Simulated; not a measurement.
# AlPt3N (built on the sites of a database entry of InNi3N): phonons and vibrational spectra

Task: relax AlPt3N (built on the sites of a database entry of InNi3N), then find its harmonic phonons.

Method: DFT LDA, scalar-relativistic, plane waves, PAW.

The structure was built from a prototype and need not be the compound's stable phase.

**1. The starting structure**

The structure is cubic, space group Pm-3m (No. 221). The conventional cell has a = 3.922 Å, b = 3.922 Å, c = 3.922 Å, α = 90.00°, β = 90.00°, γ = 90.00°. Nearest to Al lie 12 Pt at 2.77 Å. Nearest to Pt lie 2 N at 1.96 Å. Nearest to N lie 6 Pt at 1.96 Å. Farther neighbours and most contacts between anions are not listed.

**2. Coarse relaxation**

The start is far from rest, so a relaxation with loose tolerances brings it close first.

File input.yaml:

```yaml
crystal:
  lattice:
    - [3.92158, 0.0, 0.0]
    - [0.0, 3.92158, 0.0]
    - [0.0, 0.0, 3.92158]
  atoms:
    - { symbol: Al, position: [0.0, 0.0, 0.0] }
    - { symbol: Pt, position: [0.5, 0.5, 0.0] }
    - { symbol: Pt, position: [0.5, 0.0, 0.5] }
    - { symbol: Pt, position: [0.0, 0.5, 0.5] }
    - { symbol: "N", position: [0.5, 0.5, 0.5] }
kpoints:
  mp_grid: { grid: [6, 6, 6] }
hamiltonian:
  xc: lda
scf:
  occupations: { method: gaussian, width: 0.1 }
output:
  forces: true
  stress: true
  eigenvalues: true
relax:
  adjacent_minimum: "off"
  f_tol: 0.05
  max_steps: 80
  cell: { stress_tol: 0.5 }
```

On the command line:

```bash
dft run input.yaml --threads 8 --pin off --max-ram 14336MiB --backend cpu --events-out ev --progress --plain --runs-dir out
```

Numbers of over 12 decimals in the logs are rounded to 6 here.

Log:

```text
The last accepted step is kept in <dir> (removed where the run ends without a failure and the disk answers)
Engine: dft, x86_64-unknown-linux-gnu
Pseudopotentials: kind: paw
Pseudopotential: Al, paw, valence charge 3, recommended cutoff 420 eV (normal), Al.paw
Pseudopotential: Pt, paw, valence charge 18, recommended cutoff 420 eV (normal), Pt.paw
[...]
F+E_penalty+E_count = -37620.16492373 eV   max|allowed force component| = 4.963e-30 eV/Å   (the final SCF, on the basis selected at the relaxed cell)
  cell:  # Å, volume = 69.2668 Å³
    - [4.106845, 0, 0]
    - [0, 4.106845, 0.0]
    - [0, 0.0, 4.106845]
  atoms:
    - { symbol: Al, position: [0, 0, 0] }
    - { symbol: Pt, position: [0.5, 0.5, 0] }
    - { symbol: Pt, position: [0.5, 0, 0.5] }
    - { symbol: Pt, position: [0, 0.5, 0.5] }
    - { symbol: N, position: [0.5, 0.5, 0.5] }
[key lines of the parts left out:]
SCF converged after 6 iterations
Free energy (F): -37620.164924 eV
Fermi energy:    18.527231 eV
P = ⅓ Tr σ = 0.1711 GPa (1.711 kbar)
```

The job ended after 2.3 s (8 threads of Intel Xeon Platinum 8259CL at 2.50GHz (Skylake/Cascade Lake), shared host; peak memory 0.49 GiB; 13 s of CPU time).

Step by step:

```csv
step,energy less that of the first step (eV),largest force component (eV/Å),pressure (GPa),volume (Å³)
1,0.0000,0.0000,45.14,60.31
2,-1.0831,0.0000,-1.31,69.57
3,-1.0850,0.0000,-0.29,69.27
4*,-1.1095,0.0000,0.17,69.27
```

Relaxation steps marked * repeat the geometry before them on a plane-wave basis chosen anew for their cell, so energy and pressure can jump there.

Forces are held to the 48 operations that the run works with; a distortion that breaks them can't arise in this run.

```csv
"conventional cell, symmetrised",before,after,change
a (Å),3.922,4.107,+4.7 %
b (Å),3.922,4.107,+4.7 %
c (Å),3.922,4.107,+4.7 %
volume (Å³/atom),12.06,13.85,+14.9 %
```

Final coordinates:

```xyz
5
Lattice="4.1068 0.0000 0.0000 0.0000 4.1068 0.0000 0.0000 0.0000 4.1068" Properties=species:S:1:pos:R:3 pbc="T T T"
Al    0.0000    0.0000    0.0000
Pt    2.0534    2.0534    0.0000
Pt    2.0534    0.0000    2.0534
Pt    0.0000    2.0534    2.0534
N     2.0534    2.0534    2.0534
```

This step gave:

```
pressure          : 0.1711 GPa
volume per atom   : 13.85 Å³
gap on the k-mesh : 0 eV
```

In this step the volume went from 12.06 to 13.85 Å³/atom.

**3. Relaxation**

Harmonic phonons are second derivatives at a point where the forces vanish, and they are wanted at zero stress, so atoms and cell are relaxed first.

File input.yaml:

```yaml
crystal:
  lattice:
    - [4.1068454248, 0.0, 0.0]
    - [0.0, 4.1068454248, 0.0]
    - [0.0, 0.0, 4.1068454248]
  atoms:
    - { symbol: Al, position: [0.0, 0.0, 0.0] }
    - { symbol: Pt, position: [0.5, 0.5, 0.0] }
    - { symbol: Pt, position: [0.5, 0.0, 0.5] }
    - { symbol: Pt, position: [0.0, 0.5, 0.5] }
    - { symbol: "N", position: [0.5, 0.5, 0.5] }
kpoints:
  mp_grid: { grid: [8, 8, 8] }
hamiltonian:
  xc: lda
scf:
  occupations: { method: gaussian, width: 0.1 }
output:
  forces: true
  stress: true
  eigenvalues: true
  write_density: true
  write_potential: true
  elf: true
  volumetric_format: npy
relax:
  adjacent_minimum: "off"
  f_tol: 0.005
  max_steps: 80
  cell: { stress_tol: 0.05 }
```

Log:

```text
[...]
Crystal: 5 atoms, lattice volume = 69.267 Å³
Basis set: ecut = 420 eV, 1357 PW (Γ)
Bands: 38, of which v1, the nominal top of the filled ones, is band 31 counted from 1 (30 counted from 0)
Symmetry: 48 space group operations
[...]
k-points: 35 of 512
[...]
SCF iter   1: F=—  HF=-37620.200247 eV  |F-HF|=—  |Δ(HF+E_count)|=         —  Δρ=6.66e-3  dr2=4.27e-2  ethr=1.77e-3  ⟨swp⟩=5.5  Hψ=4998  notcnv=0  defer=4
[...]
SCF iter   6: F=-37620.190450 eV  HF=-37620.190450 eV  |F-HF|=1.90e-8  |Δ(HF+E_count)|=   3.64e-7  Δρ=1.01e-5  dr2=4.76e-8  ethr=1.61e-10  ⟨swp⟩=11.8  Hψ=8786  notcnv=0
SCF 1 converged in 6 iterations: F = -37620.190450 eV  dr2 = 4.76e-8
[...]
relax step   1: F+E_penalty+E_count = -37620.19045001 eV  Δ(F+E_penalty+E_count) = +0.000e0 eV  max|allowed force component| = 2.204e-28 eV/Å  Δτ_max = 0.0000 Å  P = +0.087 GPa  Ω = 69.267 Å³  (6 SCF iters, dr2 threshold 1.00e-7 eV, accepted)
Crystal: 5 atoms, lattice volume = 69.305 Å³
[...]
SCF iter   6: F=-37620.190401 eV  HF=-37620.190401 eV  |F-HF|=7.28e-12  |Δ(HF+E_count)|=  3.64e-11  Δρ=6.13e-8  dr2=1.34e-12  ethr=1.00e-12  ⟨swp⟩=4.5  Hψ=5672  notcnv=0
SCF 2 converged in 6 iterations: F = -37620.190401 eV  dr2 = 1.34e-12
[...]
relax step   2: F+E_penalty+E_count = -37620.19040101 eV  Δ(F+E_penalty+E_count) = +4.900e-5 eV  max|allowed force component| = 1.429e-29 eV/Å  Δτ_max = 0.0000 Å  P = -0.044 GPa  Ω = 69.305 Å³  energy of the carried Pulay correction = -5.405e-5 eV  (6 SCF iters, accepted)
[...]
SCF iter   1: F=—  HF=-37620.190398 eV  |F-HF|=—  |Δ(HF+E_count)|=         —  Δρ=5.00e-7  dr2=1.08e-10  ethr=6.76e-8  ⟨swp⟩=3.1  Hψ=8062  notcnv=0
eigensolver tolerance schedule: the retry pair's looser diagonalisation over-reported the residual by 388211.04 of it (diagonalisation noise at an unbounded share of the residual, at the tolerance the schedule requests for it); recorded, not acted on — ethr = c·dr2/N_el stays at c = 1.0e-1
SCF iter   2: F=—  HF=-37620.190401 eV  |F-HF|=—  |Δ(HF+E_count)|=   2.53e-6  Δρ=2.48e-7  dr2=3.08e-11  ethr=1.00e-12  ⟨swp⟩=3.4  Hψ=3311  notcnv=0
[...]
SCF iter   7: F=-37620.190401 eV  HF=-37620.190401 eV  |F-HF|=7.28e-12  |Δ(HF+E_count)|=    0.00e0  Δρ=3.23e-9  dr2=4.53e-15  ethr=1.00e-12  ⟨swp⟩=2.0  Hψ=3410  notcnv=0
SCF 3 converged in 7 iterations: F = -37620.190401 eV  dr2 = 4.53e-15
relax step   3: F+E_penalty+E_count = -37620.19040101 eV  Δ(F+E_penalty+E_count) = +0.000e0 eV  max|allowed force component| = 2.418e-29 eV/Å  Δτ_max = 0.0000 Å  P = -0.043 GPa  Ω = 69.305 Å³  stress off target by 4.32e-2 GPa  SCF on the basis re-selected at this cell (its energy is not comparable with the rows above)  (7 SCF iters)
basis re-selected at this cell: Δ(F+E_penalty+E_count) = +0.000e0 eV, ΔP = +0.001 GPa vs the last step (what re-selecting the basis moved, of the pressure what is left beyond the Pulay correction that the steps carried, after the strain that the cell walked since its last selection, with what the two solves' SCF thresholds leave and, on support functions, any second-order correction that the steps lacked; it is no me [...]
SCF converged after 7 iterations
Free energy (F): -37620.190401 eV
[...]
Internal energy: -37620.175789 eV  (E = F + TS)
E sigma→0 (E₀):  -37620.183095 eV
Entropy (-TS):   -0.014612 eV (-2.922 meV/atom)
Fermi energy:    18.476639 eV
[...]
--- Stress (GPa, compression-positive) ---
       -0.043221       0.000000       0.000000
        0.000000      -0.043221       0.000000
        0.000000       0.000000      -0.043221
  P = ⅓ Tr σ = -0.0432 GPa (-0.432 kbar)
--- Band table (eV; the first three rows and the last of 35) ---
  k-point 0: bands = [... 27 lower, 17.6824, 17.7310, 17.7310, 17.7310, 19.1281, 19.1281, 19.1281, 20.2285, ... 3 higher]
  k-point 1: bands = [... 27 lower, 17.5366, 17.6256, 17.6256, 17.7314, 18.8306, 19.4832, 19.4832, 20.3481, ... 3 higher]
  k-point 2: bands = [... 27 lower, 17.1175, 17.4206, 17.4206, 17.7323, 18.8968, 20.2850, 20.3581, 20.3581, ... 3 higher]
  k-point 34: bands = [... 27 lower, 16.1353, 17.4977, 17.4977, 17.4977, 19.3438, 19.3438, 19.3438, 20.0107, ... 3 higher]
--- Relaxed structure (2 steps of the walk, 2 accepted, 1 SCFs on fresh bases) ---
[...]
cell:  # Å, volume = 69.3053 Å³
    - [4.107607, 0.0, 0]
    - [0.0, 4.107607, 0.0]
    - [0, 0.0, 4.107607]
  atoms:
    - { symbol: Al, position: [0, 0, 0] }
    - { symbol: Pt, position: [0.5, 0.5, 0] }
    - { symbol: Pt, position: [0.5, 0, 0.5] }
    - { symbol: Pt, position: [0, 0.5, 0.5] }
    - { symbol: N, position: [0.5, 0.5, 0.5] }
```

Wall time 3 s (8 threads); peak memory 0.56 GiB; 18 s of CPU time.

Little changed from the start: no atom moved by 0.005 Å and no cell edge by 0.1 %.

This step gave:

| Quantity | Value |
| --- | --- |
| pressure | -0.04322 GPa |
| volume per atom | 13.86 Å³ |

Electrostatic potential energy in the ac plane at fractional y = 0.500, with atoms of Pt and N within 0.2 Å of it. With pseudopotentials it is smooth inside the atoms' cores, unlike the true potential.

Ten even steps from '_' (-64 eV) to '@' (21 eV), each cell a mean:
```
@@@@@@@@**--____..--%%@@@@@@
@@@@@@@@##++::..--++%%@@@@@@
@@@@@@@@@@%%****##%%@@@@@@@@
##%%@@@@@@@@%%%%%%@@@@@@%%%%
--==##%%@@%%##**%%@@@@%%++--
__..==##%%##==--++%%%%##--..
____--**%%**..__--**%%**..__
____--##%%**::..==##%%**::__
::--**%%@@%%****##%%@@%%++--
****%%@@@@@@%%%%%%@@@@@@##**
@@@@@@@@@@%%##**##%%@@@@@@@@
@@@@@@@@%%**----==##@@@@@@@@
@@@@@@@@**--____..==%%@@@@@@
@@@@@@@@**::______--##@@@@@@
```
Columns run along a (4.1 Å; values clipped at the 3rd and 97th percentile), rows up along c (4.1 Å). Atoms in or near the plane, at fractional coordinates: Pt at (0.50, 0.00), Pt at (0.00, 0.50), N at (0.50, 0.50).

Valence density in the ac plane at fractional y = 0.500, with atoms of Pt and N within 0.2 Å of it. It is the smooth field of the valence electrons, not physical close to the nuclei.

Values in e/Å³, 14 rows by 14 columns, each cell a mean:
```
 0  0  0  0  2  5  9 10  8  4  1  0  0  0
 0  0  0  0  1  3  5  6  4  2  1  0  0  0
 0  0  0  0  0  1  1  2  1  1  0  0  0  0
 1  1  1  0  0  1  1  1  1  0  0  0  1  1
 5  4  1  1  0  1  1  2  1  1  0  1  2  4
 9  7  3  1  1  1  3  3  2  1  1  1  4  8
11  9  4  1  1  2  3  4  3  2  1  2  6 10
10  8  3  1  1  2  3  3  3  1  1  1  5  9
 6  4  2  1  1  1  2  2  1  1  1  1  3  5
 2  2  1  0  0  1  1  1  1  0  0  0  1  2
 0  0  0  0  0  1  1  1  1  1  0  0  0  0
 0  0  0  0  1  2  3  4  3  1  1  0  0  0
 0  0  0  0  2  4  8  9  7  4  1  0  0  0
 0  0  0  0  2  6 10 11  9  5  1  0  0  0
```
Columns run along a (4.1 Å), rows up along c (4.1 Å). Atoms in or near the plane, at fractional coordinates: Pt at (0.50, 0.00), Pt at (0.00, 0.50), N at (0.50, 0.50).

ELF in the ac plane at fractional y = 0.500, with atoms of Pt and N within 0.2 Å of it. It is the smooth field of the valence electrons, not physical close to the nuclei.

Ten even steps from '0' (0.12) to '9' (0.76), each cell a mean:
```
00125788873210
11124677753211
22111222221122
33211233210133
77413699851257
88515986982278
88526930693278
88526953893278
77413799962267
55311366531145
22111122111122
11113455542111
01125788873210
00125788873210
```
Columns run along a (4.1 Å), rows up along c (4.1 Å). Atoms in or near the plane, at fractional coordinates: Pt at (0.50, 0.00), Pt at (0.00, 0.50), N at (0.50, 0.50).

In this step the volume went from 13.85 to 13.86 Å³/atom.

**4. Relaxing to small forces for the phonons**

Phonons need a cell at rest on their own settings, so the relaxation is repeated with tight tolerances on forces and stress on the k mesh and occupations of the first response run.

File input.yaml:

```yaml
crystal:
  lattice:
    - [4.1076068523, 0.0, 0.0]
    - [0.0, 4.1076068523, 0.0]
    - [0.0, 0.0, 4.1076068523]
  atoms:
    - { symbol: Al, position: [0.0, 0.0, 0.0] }
    - { symbol: Pt, position: [0.5, 0.5, 0.0] }
    - { symbol: Pt, position: [0.5, 0.0, 0.5] }
    - { symbol: Pt, position: [0.0, 0.5, 0.5] }
    - { symbol: "N", position: [0.5, 0.5, 0.5] }
kpoints:
  mp_grid: { grid: [8, 8, 8] }
hamiltonian:
  xc: lda
scf:
  occupations: { method: methfessel_paxton, width: 0.15 }
output:
  forces: true
  stress: true
  eigenvalues: true
relax:
  adjacent_minimum: "off"
  f_tol: 0.001
  max_steps: 60
  cell: { stress_tol: 0.01 }
```

Log:

```text
[...]
Crystal: 5 atoms, lattice volume = 69.305 Å³
Basis set: ecut = 420 eV, 1357 PW (Γ)
Bands: 38, of which v1, the nominal top of the filled ones, is band 31 counted from 1 (30 counted from 0)
Symmetry: 48 space group operations
[...]
k-points: 35 of 512
[...]
--- Relaxed structure (3 steps of the walk, 3 accepted, 1 SCFs on fresh bases) ---
[...]
cell:  # Å, volume = 69.2901 Å³
    - [4.107306, 0, 0]
    - [0, 4.107306, 0]
    - [0, 0, 4.107306]
  atoms:
    - { symbol: Al, position: [0, 0, 0] }
    - { symbol: Pt, position: [0.500000, 0.500000, 0] }
    - { symbol: Pt, position: [0.500000, 0, 0.500000] }
    - { symbol: Pt, position: [0, 0.500000, 0.500000] }
    - { symbol: N, position: [0.500000, 0.500000, 0.500000] }
[key lines of the parts left out:]
SCF converged after 5 iterations
Free energy (F): -37620.184404 eV
Fermi energy:    18.482513 eV
P = ⅓ Tr σ = -0.0005 GPa (-0.005 kbar)
```

Run time: 7.1 s. Hardware: 8 threads; peak memory 0.56 GiB.

Little changed from the start: no atom moved by 0.005 Å and no cell edge by 0.1 %.

Numbers from this step:

| Quantity | Value |
| --- | --- |
| pressure | -5.40e-4 GPa |

The forces vanish by symmetry and the pressure is -0.001 GPa, within the tolerances set. The cell now holds 13.86 Å³/atom.

**5. Zone-centre response**

The zone centre comes first: it holds the modes that light can see, as far as symmetry allows. No field response is asked, since the mesh shows no gap.

input.yaml, the sections that differ from step 4:

```yaml
crystal:
  lattice:
    - [4.1073061256, 0.0, 0.0]
    - [0.0, 4.1073061256, 0.0]
    - [0.0, 0.0, 4.1073061256]
  atoms:
    - { symbol: Al, position: [0.0, 0.0, 0.0] }
    - { symbol: Pt, position: [0.5, 0.5, 0.0] }
    - { symbol: Pt, position: [0.5, 0.0, 0.5] }
    - { symbol: Pt, position: [0.0, 0.5, 0.5] }
    - { symbol: "N", position: [0.5, 0.5, 0.5] }
output:
  eigenvalues: true
phonons:
  method: dfpt
# kpoints, hamiltonian, scf: as in step 4
# relax: removed
```

Log:

```text
zone centre: on kpoints.mp_grid the ground state, and the responses unless they are solved on pairs of k-points, stand on 125 of the mesh's 512 k-points, reduced under 8 symmetry operations, with k and −k counted as one. Each operation leaves every solved displacement unchanged or reverses it
[...]
Crystal: 5 atoms, lattice volume = 69.290 Å³
Basis set: ecut = 420 eV, 1357 PW (Γ), exchange–correlation on 60×60×60 points (8 copies of the dense FFT grid, shifted against one another)
Bands: 38, of which v1, the nominal top of the filled ones, is band 31 counted from 1 (30 counted from 0)
Symmetry: 48 space group operations
k-points: 125 of 512 (irreducible under 8 space group operations)
[...]
SCF iter   1: F=—  HF=-37620.194729 eV  |F-HF|=—  |Δ(HF+E_count)|=         —  Δρ=6.75e-3  dr2=4.44e-2  ethr=1.77e-3  ⟨swp⟩=5.3  Hψ=17860  notcnv=0
[...]
SCF iter   9: F=-37620.184405 eV  HF=-37620.184405 eV  |F-HF|=0.00e0  |Δ(HF+E_count)|=  1.46e-11  S|Δr|=    0.00e0  Δρ=6.56e-8  dr2=4.95e-12  ethr=1.00e-12  ⟨swp⟩=9.0  Hψ=21864  notcnv=0
SCF 1 converged in 9 iterations: F = -37620.184405 eV  dr2 = 4.95e-12
[...]
DFPT response loops at Γ: preconditioner auto → Kerker (q_TF=auto, 2.678 Å⁻¹) (partly filled bands, converged f_vac=0.000); β = 1.00, the filter's whole step (`scf.mixing.beta` (0.50) is not read by the response loops under this deck's `scf.mixing.preconditioner`; to damp them name `kerker` or `kerker_dos`, under which they read `scf.mixing.beta`, and type it under 1.00, their step now; both keys bind the ground state too); Broyden in place of MSR1
SCF converged after 9 iterations
[...]
Free energy (F): -37620.184405 eV
[...]
Internal energy: -37620.181205 eV  (E = F + TS)
E sigma→0 (E₀):  -37620.183605 eV
Entropy (-TS):   -0.003200 eV (-0.640 meV/atom)
Fermi energy:    18.482513 eV
[...]
--- Band table (eV; the first three rows and the last of 125) ---
  k-point 0: bands = [... 27 lower, 17.6895, 17.7386, 17.7386, 17.7386, 19.1318, 19.1318, 19.1318, 20.2367, ... 3 higher]
  k-point 1: bands = [... 27 lower, 17.5435, 17.6330, 17.6330, 17.7390, 18.8352, 19.4872, 19.4872, 20.3563, ... 3 higher]
  k-point 2: bands = [... 27 lower, 17.1243, 17.4279, 17.4279, 17.7399, 18.9027, 20.2929, 20.3625, 20.3625, ... 3 higher]
  k-point 124: bands = [... 27 lower, 16.1412, 17.5050, 17.5050, 17.5050, 19.3513, 19.3513, 19.3513, 20.0162, ... 3 higher]
--- Phonons (Γ-DFPT): 4 representative perturbations + reference, on 125 of 512 k-points (Σ response iterations 14) ---
  k mesh reduced under 8 symmetry operations, with k and −k counted as one. Each operation leaves every solved displacement unchanged or reverses it
  ASR residual: 3.478e-5 → 0.000e0 eV/Å²; symmetrization residual: 5.589e-6 eV/Å²
  ASR residual per site (eV/Å²): 1.31e-5 3.48e-5 3.48e-5 3.48e-5 1.60e-5
  Γ frequencies (cm⁻¹): -138.72 -138.72 -138.72 -104.75 -104.75 -104.75 0.00 0.00 0.00 57.17 57.17 57.17 348.68 348.68 348.68
  non-analytic LO–TO correction: not included (Born effective charges unavailable; polar crystals: no LO–TO splitting at Γ)
```

Run time: 21 s. Hardware: 8 threads; peak memory 1.3 GiB.

This step gave:

- sum-rule residual before enforcement: 3.48e-5 eV/Å²
- point group: m-3m
- highest optical mode at the zone centre (no LO-TO term): 348.7 cm⁻¹
- lowest optical zone-centre mode: -138.7 cm⁻¹

Patterns of degenerate modes are one choice out of their space. The modes at Γ (shares of kinetic energy by element, %) (negative means imaginary):

```csv
mode,frequency (cm⁻¹),symmetry,Al %,Pt %,N %
1,-138.7,T1u,28,49,23
2,-138.7,T1u,28,49,23
3,-138.7,T1u,28,49,23
4,-104.8,T2u,0,100,0
5,-104.8,T2u,0,100,0
6,-104.8,T2u,0,100,0
7,0.0,acoustic,4,93,2
8,0.0,acoustic,4,93,2
9,0.0,acoustic,4,93,2
10,57.2,T1u,67,28,5
11,57.2,T1u,67,28,5
12,57.2,T1u,67,28,5
13,348.7,T1u,1,29,70
14,348.7,T1u,1,29,70
15,348.7,T1u,1,29,70
```

Displacements in mode 1 (-138.7 cm⁻¹), the largest set to 1:
```
Al1  0.25  0.79  0.24
Pt2 -0.07 -0.21  0.07
Pt3 -0.07  0.25 -0.06
Pt4  0.08 -0.21 -0.06
N5   0.31  1.00  0.30
```

Displacements in mode 12 (57.2 cm⁻¹), the largest set to 1:
```
Al1 -0.05 -0.32  1.00
Pt2  0.00 -0.02 -0.23
Pt3  0.00  0.07  0.06
Pt4  0.01 -0.02  0.06
N5   0.02  0.12 -0.38
```

Before it was imposed, the acoustic sum rule was missed by 3.5e-5 eV/Å². Small misses are needed for a sound result but don't prove that mesh and cutoff are converged. The lowest optical mode is imaginary, 138.7i cm⁻¹, so the energy falls along it.

(Part 1 of 2 ends here.)

[Logs are printed without paths, hosts, clocks, repeated set-up lines and the standing remarks that a program may print on its own settings, such as how far it seeks lower states.]

[Hosts, paths, dates, database ids (printed as entryN), source tags and the programs' standing remarks are cut or masked in the printed files.]
